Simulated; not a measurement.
# SrTeSe4 (built on the sites of a database entry of SrSO4): the cell at rest

Aim: bring SrTeSe4 (built on the sites of a database entry of SrSO4) to small forces and stress, as phonons need.

Main program and level: unnamed code; DFT PBEsol, scalar-relativistic, plane waves, PAW.

The structure was built from a prototype and need not be the compound's stable phase.

### Step 1. The structure

The structure is cubic, space group F-43m (No. 216). The conventional cell has a = 8.378 Å, b = 8.378 Å, c = 8.378 Å, α = 90.00°, β = 90.00°, γ = 90.00°. Nearest to Sr lie 12 Se at 3.49 Å and 6 Te at 4.19 Å. Nearest to Te lie 4 Se at 1.73 Å and 6 Sr at 4.19 Å. Se has 1 Te at 1.73 Å and 3 Sr at 3.49 Å nearest. Farther neighbours and most contacts between anions are not listed.

Coordinates:

```cif
data_structure
_symmetry_space_group_name_H-M 'P 1'
_symmetry_Int_Tables_number 1
_cell_length_a 5.9240
_cell_length_b 5.9240
_cell_length_c 5.9240
_cell_angle_alpha 60.000
_cell_angle_beta 60.000
_cell_angle_gamma 60.000
_cell_volume 147.01
loop_
_atom_site_label
_atom_site_type_symbol
_atom_site_fract_x
_atom_site_fract_y
_atom_site_fract_z
_atom_site_occupancy
Sr1 Sr 0.50000 0.50000 0.50000 1
Te2 Te 0.00000 0.00000 0.00000 1
Se3 Se 0.88106 0.88106 0.88106 1
Se4 Se 0.35683 0.88106 0.88106 1
Se5 Se 0.88106 0.35683 0.88106 1
Se6 Se 0.88106 0.88106 0.35683 1
```

### Step 2. Probe on a coarse mesh

A quick single point on a coarse mesh tells whether the cell has a gap and how far it is from rest, which sets the k mesh and smearing that follow.

The input, input.yaml:

```yaml
crystal:
  lattice:
    - [0.0, 4.18892, 4.18892]
    - [4.18892, 0.0, 4.18892]
    - [4.18892, 4.18892, 0.0]
  atoms:
    - { symbol: Sr, position: [0.5, 0.5, 0.5] }
    - { symbol: Te, position: [0.0, 0.0, 0.0] }
    - { symbol: Se, position: [0.881057, 0.881057, 0.881057] }
    - { symbol: Se, position: [0.356829, 0.881057, 0.881057] }
    - { symbol: Se, position: [0.881057, 0.356829, 0.881057] }
    - { symbol: Se, position: [0.881057, 0.881057, 0.356829] }
kpoints:
  mp_grid: { grid: [4, 4, 4] }
hamiltonian:
  xc: pbesol
scf:
  occupations: { method: gaussian, width: 0.1 }
output:
  forces: true
  stress: true
  eigenvalues: true
```

Launch:

```console
$ dft run input.yaml --threads 8 --pin off --max-ram 14336MiB --backend cpu --events-out ev --progress --plain --runs-dir out
```

Numbers of over 12 decimals in the logs are rounded to 6 here.

What it wrote:

```text
Engine: dft, x86_64-unknown-linux-gnu
Pseudopotentials: kind: paw
Pseudopotential: Sr, paw, valence charge 10, recommended cutoff 420 eV (normal), Sr.paw
Pseudopotential: Te, paw, valence charge 16, recommended cutoff 420 eV (normal), Te.paw
Pseudopotential: Se, paw, valence charge 16, recommended cutoff 420 eV (normal), Se.paw
Functional definition: PBEsol
  exchange = pbesol_x
[...]
k-point 0: bands = [... 41 lower, 9.6565, 9.9432, 9.9432, 9.9432, 10.6452, 13.2862, 13.2862, 13.2862, ... 4 higher]
  k-point 1: bands = [... 41 lower, 8.6777, 9.7004, 9.7004, 9.9632, 11.3427, 12.4655, 13.2857, 13.2857, ... 4 higher]
  k-point 2: bands = [... 41 lower, 7.5077, 9.6165, 9.6165, 9.9835, 11.5809, 13.2209, 13.4455, 13.4455, ... 4 higher]
  k-point 7: bands = [... 41 lower, 8.3625, 8.5929, 8.7508, 8.8269, 12.9872, 13.0837, 13.5360, 13.9263, ... 4 higher]
[key lines of the parts left out:]
SCF converged after 8 iterations
Free energy (F): -32044.663884 eV
Fermi energy:    10.327253 eV
P = ⅓ Tr σ = 135.4735 GPa (1354.735 kbar)
```

Run time: 1.7 s. Hardware: 8 threads of Intel Xeon Platinum 8488C (Sapphire Rapids), shared host; peak memory 0.62 GiB.

This step gave:

```
pressure           : 135.5 GPa
volume per atom    : 24.50 Å³
gap on the k-mesh  : 0.6617 eV
direct gap on mesh : 0.7020 eV
```

The coarse mesh shows a gap of 0.66 eV and a pressure of 135.5 GPa.

### Step 3. Rough relaxation

The start is far from rest, so a relaxation with loose tolerances brings it close first.

Edit input.yaml of step 2 so:

```diff
@@ -22 +22,6 @@
   eigenvalues: true
+relax:
+  adjacent_minimum: "off"
+  f_tol: 0.05
+  max_steps: 80
+  cell: { stress_tol: 0.5 }
```

What it wrote:

```text
[...]
Crystal: 6 atoms, lattice volume = 147.006 Å³
Basis set: ecut = 420 eV, 2837 PW (Γ), exchange–correlation on 80×80×80 points (8 copies of the dense FFT grid, shifted against one another)
Bands: 54, of which v1, the nominal top of the filled ones, is band 45 counted from 1 (44 counted from 0)
Symmetry: 24 space group operations
[...]
k-points: 8 of 64 (time reversal used)
[...]
- [0, 4.995072, 4.995072]
    - [4.995072, 0, 4.995072]
    - [4.995072, 4.995072, 0]
  atoms:
    - { symbol: Sr, position: [0.5, 0.5, 0.5] }
    - { symbol: Te, position: [2.3294356426882196e-18, 1.5529570951254817e-19, -2.0878645390020338e-18] }
    - { symbol: Se, position: [0.856511, 0.856511, 0.856511] }
    - { symbol: Se, position: [0.430466, 0.856511, 0.856511] }
    - { symbol: Se, position: [0.856511, 0.430466, 0.856511] }
    - { symbol: Se, position: [0.856511, 0.856511, 0.430466] }
[key lines of the parts left out:]
SCF converged after 5 iterations
Free energy (F): -32090.533400 eV
Fermi energy:    4.417537 eV
P = ⅓ Tr σ = 0.4173 GPa (4.173 kbar)
```

The job ended after 7.9 s (8 threads; peak memory 0.87 GiB).

The steps of the relaxation:

```tsv
step	energy less that of the first step (eV)	largest force component (eV/Å)	pressure (GPa)	volume (Å³)
1	0.0000	29.0860	135.47	147.01
2	-30.1757	10.1662	65.54	154.95
3	-39.6748	4.5017	30.99	178.92
4	-43.8906	1.8483	13.09	204.89
5	-45.3874	0.7981	3.90	230.79
6	-45.6357	0.1939	-1.44	249.50
7	-45.6800	0.0105	0.06	242.82
8*	-45.8356	0.0126	1.30	242.82
9	-45.8691	0.0032	0.42	249.26
10*	-45.8695	0.0032	0.42	249.26
```

Relaxation steps marked * repeat the geometry before them on a plane-wave basis chosen anew for their cell, so energy and pressure can jump there.

Forces are held to the 24 operations that the run works with; a distortion that breaks them can't arise in this run.

```tsv
cell as run	before	after	change
a (Å)	5.924	7.064	+19.2 %
b (Å)	5.924	7.064	+19.2 %
c (Å)	5.924	7.064	+19.2 %
volume (Å³/atom)	24.50	41.54	+69.6 %
```

The atoms that moved most (Å, as changes of fractional coordinates times the final cell):

```tsv
atom	dx	dy	dz	length
Se6	0.245	0.245	-0.245	0.425
Se5	0.245	-0.245	0.245	0.425
Se4	-0.245	0.245	0.245	0.425
Se3	-0.245	-0.245	-0.245	0.425
```

Numbers from this step:

| Property | Result |
| --- | --- |
| pressure | 0.4173 GPa |
| volume per atom | 41.54 Å³ |
| gap on the k-mesh | 0 eV |

In this step the volume went from 24.50 to 41.54 Å³/atom.

### Step 4. Relaxation

Harmonic phonons are second derivatives at a point where the forces vanish, and they are wanted at zero stress, so atoms and cell are relaxed first.

The input, input.yaml:

```yaml
crystal:
  lattice:
    - [0.0, 4.9950717187, 4.9950717187]
    - [4.9950717187, 0.0, 4.9950717187]
    - [4.9950717187, 4.9950717187, 0.0]
  atoms:
    - { symbol: Sr, position: [0.5, 0.5, 0.5] }
    - { symbol: Te, position: [0.0, 0.0, 0.0] }
    - { symbol: Se, position: [0.8565114069, 0.8565114069, 0.8565114069] }
    - { symbol: Se, position: [0.4304657793, 0.8565114069, 0.8565114069] }
    - { symbol: Se, position: [0.8565114069, 0.4304657793, 0.8565114069] }
    - { symbol: Se, position: [0.8565114069, 0.8565114069, 0.4304657793] }
kpoints:
  mp_grid: { grid: [6, 6, 6] }
hamiltonian:
  xc: pbesol
scf:
  occupations: { method: gaussian, width: 0.1 }
output:
  forces: true
  stress: true
  eigenvalues: true
  write_density: true
  write_potential: true
  elf: true
  volumetric_format: npy
relax:
  adjacent_minimum: "off"
  f_tol: 0.005
  max_steps: 80
  cell: { stress_tol: 0.05 }
```

What it wrote:

```text
[...]
Crystal: 6 atoms, lattice volume = 249.261 Å³
Basis set: ecut = 420 eV, 4909 PW (Γ), exchange–correlation on 96×96×96 points (8 copies of the dense FFT grid, shifted against one another)
Bands: 54, of which v1, the nominal top of the filled ones, is band 45 counted from 1 (44 counted from 0)
[... 1 set-up line as in the run before ...]
[...]
k-points: 16 of 216 (time reversal used)
[...]
SCF iter   1: F=—  HF=-32090.552849 eV  |F-HF|=—  |Δ(HF+E_count)|=         —  Δρ=3.01e-3  dr2=4.34e-2  ethr=1.77e-3  ⟨swp⟩=7.7  Hψ=3627  notcnv=0
[...]
SCF iter   7: F=-32090.548984 eV  HF=-32090.548984 eV  |F-HF|=5.93e-9  |Δ(HF+E_count)|=   1.78e-7  Δρ=2.45e-6  dr2=2.47e-8  ethr=1.11e-10  ⟨swp⟩=16.1  Hψ=6910  notcnv=0
SCF 1 converged in 7 iterations: F = -32090.548984 eV  dr2 = 2.47e-8
[...]
relax step   1: F+E_penalty+E_count = -32090.54898358 eV  Δ(F+E_penalty+E_count) = +0.000e0 eV  max|allowed force component| = 6.755e-2 eV/Å  Δτ_max = 0.0000 Å  P = +0.315 GPa  Ω = 249.261 Å³  (7 SCF iters, dr2 threshold 1.00e-7 eV, accepted)
Crystal: 6 atoms, lattice volume = 253.966 Å³
Basis set: ecut = 420 eV, 4957 PW (Γ), exchange–correlation on 96×96×96 points (8 copies of the dense FFT grid, shifted against one another)
[...]
SCF iter   5: F=-32090.554454 eV  HF=-32090.554454 eV  |F-HF|=1.47e-7  |Δ(HF+E_count)|=   1.33e-6  Δρ=8.21e-6  dr2=2.25e-7  ethr=3.17e-10  ⟨swp⟩=14.1  Hψ=8357  notcnv=0
SCF 2 converged in 5 iterations: F = -32090.554454 eV  dr2 = 2.25e-7
[...]
relax step   2: F+E_penalty+E_count = -32090.55445375 eV  Δ(F+E_penalty+E_count) = -5.470e-3 eV  max|allowed force component| = 3.484e-2 eV/Å  Δτ_max = 0.0241 Å  P = -0.069 GPa  Ω = 253.966 Å³  energy of the carried Pulay correction = -2.905e-4 eV  (5 SCF iters, dr2 threshold 2.85e-7 eV, accepted)
Crystal: 6 atoms, lattice volume = 252.808 Å³
[...]
SCF iter   5: F=-32090.555757 eV  HF=-32090.555757 eV  |F-HF|=9.77e-9  |Δ(HF+E_count)|=   8.83e-8  Δρ=1.89e-6  dr2=1.06e-8  ethr=8.43e-11  ⟨swp⟩=12.2  Hψ=6689  notcnv=0
SCF 3 converged in 5 iterations: F = -32090.555757 eV  dr2 = 1.06e-8
relax step   3: F+E_penalty+E_count = -32090.55575660 eV  Δ(F+E_penalty+E_count) = -1.303e-3 eV  max|allowed force component| = 4.550e-3 eV/Å  Δτ_max = 0.0072 Å  P = +0.005 GPa  Ω = 252.808 Å³  energy of the carried Pulay correction = -2.198e-4 eV  (5 SCF iters, dr2 threshold 7.59e-8 eV, accepted)
[...]
SCF iter   7: F=-32090.555970 eV  HF=-32090.555970 eV  |F-HF|=3.64e-12  |Δ(HF+E_count)|=   1.55e-9  Δρ=6.31e-8  dr2=1.29e-11  ethr=1.00e-12  ⟨swp⟩=9.2  Hψ=4975  notcnv=0
SCF 4 converged in 7 iterations: F = -32090.555970 eV  dr2 = 1.29e-11
[...]
relax step   4: F+E_penalty+E_count = -32090.55596983 eV  Δ(F+E_penalty+E_count) = -2.132e-4 eV  max|allowed force component| = 4.551e-3 eV/Å  Δτ_max = 0.0000 Å  P = +0.005 GPa  Ω = 252.808 Å³  stress off target by 4.91e-3 GPa  SCF on the basis re-selected at this cell (its energy is not comparable with the rows above)  (7 SCF iters)
[...]
WARN: The input density's exchange-correlation potential varies sharply where the density is thin. Do not read a vacuum level from v_tot or v_xc, or from such a field of the output density. On a cell that repeats whose density bears no net charge and no dipole along the vacuum's axis use v_es (v_loc + v_h of the components); under efield.dipole_correction with no amplitude use v_es + v_field, which holds any external [...]
SCF converged after 7 iterations
Free energy (F): -32090.555970 eV
[...]
Internal energy: -32090.535079 eV  (E = F + TS)
E sigma→0 (E₀):  -32090.545524 eV
Entropy (-TS):   -0.020891 eV (-3.482 meV/atom)
Fermi energy:    4.300731 eV
[...]
--- Forces (eV/Å), atoms counted from 1 ---
  atom   1  Sr    -0.00000000    -0.00000000    -0.00000000
  atom   2  Te    -0.00000000    -0.00000000    -0.00000000
  atom   3  Se    -0.00455131    -0.00455131    -0.00455131
  atom   4  Se    -0.00455131     0.00455131     0.00455131
  atom   5  Se     0.00455131    -0.00455131     0.00455131
  atom   6  Se     0.00455131     0.00455131    -0.00455131
  max |Σ_I F_I| component: 6.33e-17 eV/Å
--- Stress (GPa, compression-positive) ---
        0.004909       0.000000      -0.000000
       -0.000000       0.004909       0.000000
       -0.000000       0.000000       0.004909
  P = ⅓ Tr σ = 0.0049 GPa (0.049 kbar)
--- Band table (eV; the first three rows and the last of 16) ---
  k-point 0: bands = [... 41 lower, 3.2452, 3.2452, 4.3668, 4.3668, 4.3668, 4.9983, 6.3292, 6.3292, ... 5 higher]
  k-point 1: bands = [... 41 lower, 3.0946, 3.5716, 4.1317, 4.1317, 4.3700, 5.3061, 6.5264, 6.6357, ... 5 higher]
  k-point 2: bands = [... 41 lower, 2.6591, 3.8980, 3.8980, 4.0430, 4.3764, 5.6682, 6.6836, 6.9431, ... 5 higher]
  k-point 15: bands = [... 41 lower, 2.6266, 3.3180, 3.5751, 3.7593, 5.9395, 6.2719, 6.6016, 6.8679, ... 5 higher]
--- Relaxed structure (3 steps of the walk, 3 accepted, 1 SCFs on fresh bases) ---
[...]
cell:  # Å, volume = 252.8078 Å³
    - [0, 5.018649, 5.018649]
    - [5.018649, 0, 5.018649]
    - [5.018649, 5.018649, 0]
  atoms:
    - { symbol: Sr, position: [0.5, 0.5, 0.5] }
    - { symbol: Te, position: [1.3023262530064438e-19, 1.3023262530064433e-19, 0] }
    - { symbol: Se, position: [0.857486, 0.857486, 0.857486] }
    - { symbol: Se, position: [0.427542, 0.857486, 0.857486] }
    - { symbol: Se, position: [0.857486, 0.427542, 0.857486] }
    - { symbol: Se, position: [0.857486, 0.857486, 0.427542] }
```

Wall time 6.7 s (8 threads); peak memory 1 GiB.

Relaxation path:

```tsv
step	energy less that of the first step (eV)	largest force component (eV/Å)	pressure (GPa)	volume (Å³)
1	0.0000	0.0675	0.32	249.26
2	-0.0055	0.0348	-0.07	253.97
3	-0.0068	0.0046	0.01	252.81
4*	-0.0070	0.0046	0.00	252.81
```

Relaxation steps marked * repeat the geometry before them on a plane-wave basis chosen anew for their cell, so energy and pressure can jump there.

The run keeps the 24 symmetry operations that it works with, so distortions that break them were not tested.

```tsv
conventional cell, symmetrised	before	after	change
a (Å)	9.990	10.037	+0.5 %
b (Å)	9.990	10.037	+0.5 %
c (Å)	9.990	10.037	+0.5 %
volume (Å³/atom)	41.54	42.13	+1.4 %
```

The atoms that moved most (Å, as changes of fractional coordinates times the final cell):

```tsv
atom	dx	dy	dz	length
Se3	0.010	0.010	0.010	0.017
Se4	0.010	-0.010	-0.010	0.017
Se5	-0.010	0.010	-0.010	0.017
Se6	-0.010	-0.010	0.010	0.017
```

Numbers from this step:

- pressure: 0.004909 GPa
- volume per atom: 42.13 Å³

Electrostatic potential energy in the ac plane of the cell as run, not the conventional one, at fractional y = 0.857, with atoms of Se within 0.2 Å of it. With pseudopotentials it is smooth inside the atoms' cores, unlike the true potential.

Ten even steps from '_' (-17 eV) to '@' (8 eV), each cell a mean:
```
==....--**==____..::##@@@@%%--__..__--**
****++**##==__--==::::##@@%%--..==--..--
**%%%%%%%%**..--++++..--%%%%++..==**--__
==%%@@@@@@%%==..==++::..##%%##::::====..
==%%@@@@@@@@%%==....__..**%%@@##::....__
**%%@@@@@@@@@@@@**==::==##%%@@@@##++----
%%@@@@@@@@@@@@@@@@%%%%%%%%%%%%%%%%%%%%%%
@@@@@@@@@@@@@@@@@@@@@@@@@@%%##**##%%@@@@
@@@@@@@@@@@@@@@@@@@@@@@@@@%%==....--##@@
@@@@@@@@@@@@@@@@@@@@@@@@@@%%::__::..::##
%%@@@@@@@@@@@@@@@@@@@@@@@@%%==..++++::::
++@@@@@@@@@@@@%%@@@@@@@@@@@@**..==++==..
==%%@@@@@@@@@@%%%%@@@@@@@@@@@@==..----__
==%%@@@@@@@@@@@@@@@@@@@@@@@@@@%%==..____
**%%@@@@@@@@@@@@@@@@@@@@@@@@@@@@%%**====
**%%@@@@@@@@@@@@@@@@@@@@@@@@@@@@@@%%##**
--++##@@@@@@@@@@@@@@@@@@@@@@@@@@@@%%**--
__..==##@@@@@@@@@@@@@@@@@@@@@@@@@@%%++..
____..++%%%%%%%%@@@@@@@@@@@@%%%%%%%%**..
______--****====++%%@@@@@@%%**====****==
```
Columns run along a (7.1 Å; values clipped at the 3rd and 97th percentile), rows up along c (7.1 Å). Atoms in or near the plane, at fractional coordinates: Se at (0.86, 0.86), Se at (0.43, 0.86), Se at (0.86, 0.43).

ELF in the ac plane of the cell as run, not the conventional one, at fractional y = 0.857, with atoms of Se within 0.2 Å of it. It is the smooth field of the valence electrons, not physical close to the nuclei.

Values, 11 rows by 16 columns, each cell a mean:
```
0.51 0.46 0.47 0.54 0.61 0.63 0.60 0.75 0.71 0.31 0.43 0.79 0.76 0.57 0.58 0.60
0.61 0.41 0.31 0.36 0.56 0.64 0.35 0.31 0.67 0.59 0.27 0.54 0.68 0.33 0.30 0.64
0.79 0.58 0.23 0.12 0.35 0.70 0.79 0.72 0.73 0.66 0.31 0.19 0.48 0.66 0.69 0.79
0.74 0.69 0.39 0.10 0.10 0.39 0.68 0.76 0.68 0.46 0.23 0.19 0.23 0.29 0.46 0.65
0.22 0.25 0.23 0.10 0.03 0.07 0.20 0.26 0.20 0.17 0.36 0.60 0.66 0.62 0.50 0.31
0.58 0.27 0.09 0.04 0.01 0.01 0.02 0.03 0.07 0.24 0.63 0.81 0.70 0.44 0.64 0.78
0.81 0.68 0.34 0.08 0.01 0.00 0.00 0.01 0.04 0.21 0.57 0.79 0.78 0.44 0.32 0.71
0.67 0.59 0.34 0.11 0.03 0.01 0.01 0.01 0.01 0.05 0.16 0.39 0.59 0.65 0.61 0.65
0.53 0.39 0.20 0.08 0.08 0.11 0.08 0.03 0.04 0.09 0.10 0.09 0.16 0.33 0.50 0.56
0.47 0.45 0.38 0.25 0.32 0.49 0.48 0.23 0.08 0.25 0.49 0.46 0.31 0.29 0.42 0.47
0.46 0.45 0.47 0.50 0.57 0.73 0.80 0.70 0.29 0.21 0.64 0.80 0.74 0.59 0.52 0.49
```
Columns run along a (7.1 Å), rows up along c (7.1 Å). Atoms in or near the plane, at fractional coordinates: Se at (0.86, 0.86), Se at (0.43, 0.86), Se at (0.86, 0.43).

Valence density in the ac plane of the cell as run, not the conventional one, at fractional y = 0.857, with atoms of Se within 0.2 Å of it. It is the smooth field of the valence electrons, not physical close to the nuclei.

Values in e/Å³, 11 rows by 16 columns, each cell a mean:
```
 0  0  0  0  1  2  7  4  1  0  0  1  3  7  3  1
 0  0  0  0  0  2 19 23  3  0  0  0  3 22 20  3
 1  0  0  0  0  0  2  5  2  1  0  0  0  2  4  2
 0  0  0  0  0  0  0  0  0  0  0  0  0  0  0  0
 0  0  0  0  0  0  0  0  0  0  0  0  1  1  0  0
 0  0  0  0  0  0  0  0  0  0  0  1  4 14  7  1
 0  0  0  0  0  0  0  0  0  0  0  0  2 16 19  3
 0  0  0  0  0  0  0  0  0  0  0  0  0  1  2  1
 0  0  0  0  0  0  0  0  0  0  0  0  0  0  0  0
 1  0  0  0  0  0  0  0  0  0  0  0  0  0  0  1
 1  1  1  0  0  0  0  0  0  0  0  0  0  0  0  0
```
Columns run along a (7.1 Å), rows up along c (7.1 Å). Atoms in or near the plane, at fractional coordinates: Se at (0.86, 0.86), Se at (0.43, 0.86), Se at (0.86, 0.43).

In this step the volume went from 41.54 to 42.13 Å³/atom.

### Step 5. Tight relaxation

Phonons need a cell at rest on their own settings, so the relaxation is repeated with tight tolerances on forces and stress on the k mesh and occupations of the first response run.

The input, input.yaml:

```yaml
crystal:
  lattice:
    - [0.0, 5.0186491668, 5.0186491668]
    - [5.0186491668, 0.0, 5.0186491668]
    - [5.0186491668, 5.0186491668, 0.0]
  atoms:
    - { symbol: Sr, position: [0.5, 0.5, 0.5] }
    - { symbol: Te, position: [0.0, 0.0, 0.0] }
    - { symbol: Se, position: [0.8574860465, 0.8574860465, 0.8574860465] }
    - { symbol: Se, position: [0.4275418605, 0.8574860465, 0.8574860465] }
    - { symbol: Se, position: [0.8574860465, 0.4275418605, 0.8574860465] }
    - { symbol: Se, position: [0.8574860465, 0.8574860465, 0.4275418605] }
kpoints:
  mp_grid: { grid: [6, 6, 6] }
hamiltonian:
  xc: pbesol
scf:
  occupations: { method: methfessel_paxton, width: 0.2 }
output:
  forces: true
  stress: true
  eigenvalues: true
relax:
  adjacent_minimum: "off"
  f_tol: 0.001
  max_steps: 60
  cell: { stress_tol: 0.01 }
```

What it wrote:

```text
[...]
Crystal: 6 atoms, lattice volume = 252.808 Å³
Basis set: ecut = 420 eV, 4957 PW (Γ), exchange–correlation on 96×96×96 points (8 copies of the dense FFT grid, shifted against one another)
Bands: 54, of which v1, the nominal top of the filled ones, is band 45 counted from 1 (44 counted from 0)
[... 1 set-up line as in the run before ...]
[...]
k-points: 16 of 216 (time reversal used)
[...]
cell:  # Å, volume = 252.7733 Å³
    - [0, 5.018421, 5.018421]
    - [5.018421, 0, 5.018421]
    - [5.018421, 5.018421, 0]
  atoms:
    - { symbol: Sr, position: [0.500000, 0.500000, 0.500000] }
    - { symbol: Te, position: [0, 0, 0] }
    - { symbol: Se, position: [0.857428, 0.857428, 0.857428] }
    - { symbol: Se, position: [0.427717, 0.857428, 0.857428] }
    - { symbol: Se, position: [0.857428, 0.427717, 0.857428] }
    - { symbol: Se, position: [0.857428, 0.857428, 0.427717] }
[key lines of the parts left out:]
SCF converged after 10 iterations
Free energy (F): -32090.546233 eV
Fermi energy:    4.306042 eV
P = ⅓ Tr σ = 0.0005 GPa (0.005 kbar)
```

Wall time 6.3 s (8 threads); peak memory 1 GiB; 43 s of CPU time.

Little changed from the start: no atom moved by 0.005 Å and no cell edge by 0.1 %.

Numbers from this step:

```
pressure : 5.30e-4 GPa
```

The largest force component left is 0.032 meV/Å and the pressure is 0.001 GPa, within the tolerances set. The cell now holds 42.13 Å³/atom.

### Step 6. Summary of results

| Property | Result |
| --- | --- |
| space group after relaxation (within 0.01 Å) | F-43m |
| lattice constant a | 10.037 Å |
| lattice constant b | 10.037 Å |
| lattice constant c | 10.037 Å |
| volume per atom | 42.1 Å³ |

The largest force component left is 0.032 meV/Å and the pressure is 0.001 GPa, within the tolerances set. The cell now holds 42.13 Å³/atom. The relaxation keeps the symmetry of its start, so it says nothing on stability against lower symmetry. Spin-orbit coupling is left out, which can matter for the heavy elements here. The starting cell was built on a prototype and not taken from a measurement, so the phase need not exist.

[Logs are printed without paths, hosts, clocks, repeated set-up lines and the standing remarks that a program may print on its own settings, such as how far it seeks lower states.]

[Hosts, paths, dates, database ids (printed as entryN), source tags and the programs' standing remarks are cut or masked in the printed files.]
